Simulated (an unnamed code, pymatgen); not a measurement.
# From a powder pattern to the unit cell

Radiation: X-rays of λ = 0.2729 Å. One phase. Its formula is KFe4As3. Its calculated density is 5.49 g/cm³.

The pattern is calculated, not measured: kinematic powder X-ray diffraction, neutral independent atoms without anomalous dispersion, Lorentz-polarisation factor of an unpolarised beam without monochromator (pymatgen; isotropic B of 1.24 Å² (As), 1.43 Å² (Fe) and 1.66 Å² (K)). In this Laue class inequivalent planes fall at the same angle; a line is named by one strong member, which may differ between radiations. Listed are lines of intensity 0.1 or more between 2° and 12°.

```csv
2θ (°),d (Å),I
2.719,5.7510,5.9
4.079,3.8340,2.6
4.717,3.3159,22.1
4.782,3.2709,3.4
5.033,3.1076,100.0
5.214,3.0000,9.6
5.440,2.8755,18.8
5.667,2.7601,8.6
5.933,2.6365,0.3
6.528,2.3966,2.5
6.801,2.3004,1.2
6.851,2.2837,16.2
7.538,2.0759,64.0
7.898,1.9814,4.9
8.137,1.9233,91.5
8.250,1.8970,13.5
8.580,1.8240,2.0
8.645,1.8104,40.2
9.030,1.7333,18.6
9.105,1.7191,2.3
9.409,1.6637,3.1
9.442,1.6579,0.6
9.572,1.6354,14.6
9.668,1.6191,1.0
9.793,1.5987,18.6
9.818,1.5945,1.4
9.921,1.5780,1.3
10.076,1.5538,0.1
10.220,1.5320,2.2
10.438,1.5000,0.5
10.612,1.4755,1.6
10.644,1.4711,3.5
10.892,1.4377,0.3
11.036,1.4190,0.1
11.100,1.4109,17.1
11.349,1.3800,1.3
11.449,1.3679,1.4
11.883,1.3182,12.4
```

Find the lattice, the cell and the symmetry.

The lines index on hexagonal axes, where 1/d² = 4(h² + hk + k²)/(3a²) + l²/c². Least squares over the listed lines gives 4/(3a²) = 0.090112 and 1/c² = 0.000840 Å⁻².

```
2θ (°)  1/d² obs     hkl  1/d² calc
 2.719   0.03023     006    0.03024
 4.079   0.06803     009    0.06803
 4.717   0.09096     101    0.09095
 4.782   0.09348     012    0.09347
 5.033   0.10354     104    0.10355
 5.214   0.11112     015    0.11111
 5.440   0.12095  0 0 12    0.12094
 5.667   0.13125     107    0.13127
 5.933   0.14385     018    0.14387
 6.528   0.17412  1 0 10    0.17410
 6.801   0.18897  0 0 15    0.18897
 6.851   0.19175  0 1 11    0.19174
 7.538   0.23208  1 0 13    0.23205
 7.898   0.25474  0 1 14    0.25473
 8.137   0.27036     110    0.27034
 8.250   0.27791     113    0.27790
 8.580   0.30055     116    0.30057
 8.645   0.30511  1 0 16    0.30512
```

(The table shows the first 18 lines; the rest index alike.) Cell: a = 3.847 Å, c = 34.506 Å; volume 442.2 Å³.

All indices obey -h+k+l=3n, so the lattice is rhombohedrally centred (R). The space group sets no further condition on zones or rows. Absences alone leave R3, R-3, R32, R3m and R-3m; intensities must choose among them.

Z = ρV/(1.6605 M) = 5.49 × 442.2/(1.6605 × 487.24) = 3.00, so Z = 3.

The structure behind the pattern is KFe4As3 in R-3m (no. 166):

| site | atom | x | y | z |
| --- | --- | --- | --- | --- |
| 3a | As | 0 | 0 | 0 |
| 6c | As | 0 | 0 | 0.7621 |
| 6c | Fe | 0 | 0 | 0.6925 |
| 6c | Fe | 0 | 0 | 0.9318 |
| 3b | K | 2/3 | 1/3 | 5/6 |

A made-up structure: cell and coordinates come from a PBE relaxation of a made-up starting structure.

Run times and hardware (KFe4As3), all on 4 threads of Arm Neoverse V1, shared host:

| program | run | level | atoms | k-mesh | cutoff | wall time |
| --- | --- | --- | --- | --- | --- | --- |
| pymatgen | X-ray powder pattern | – | – | – | – | 1.5 s |
| unnamed code | cell relaxation | PBE, spin-polarised | 8 | 8×8×8 | 420 eV | 6.4 min |

[Logs are printed without paths, hosts, clocks, repeated set-up lines and the standing remarks that a program may print on its own settings, such as how far it seeks lower states.]

[A formula made up here can match a known compound.]
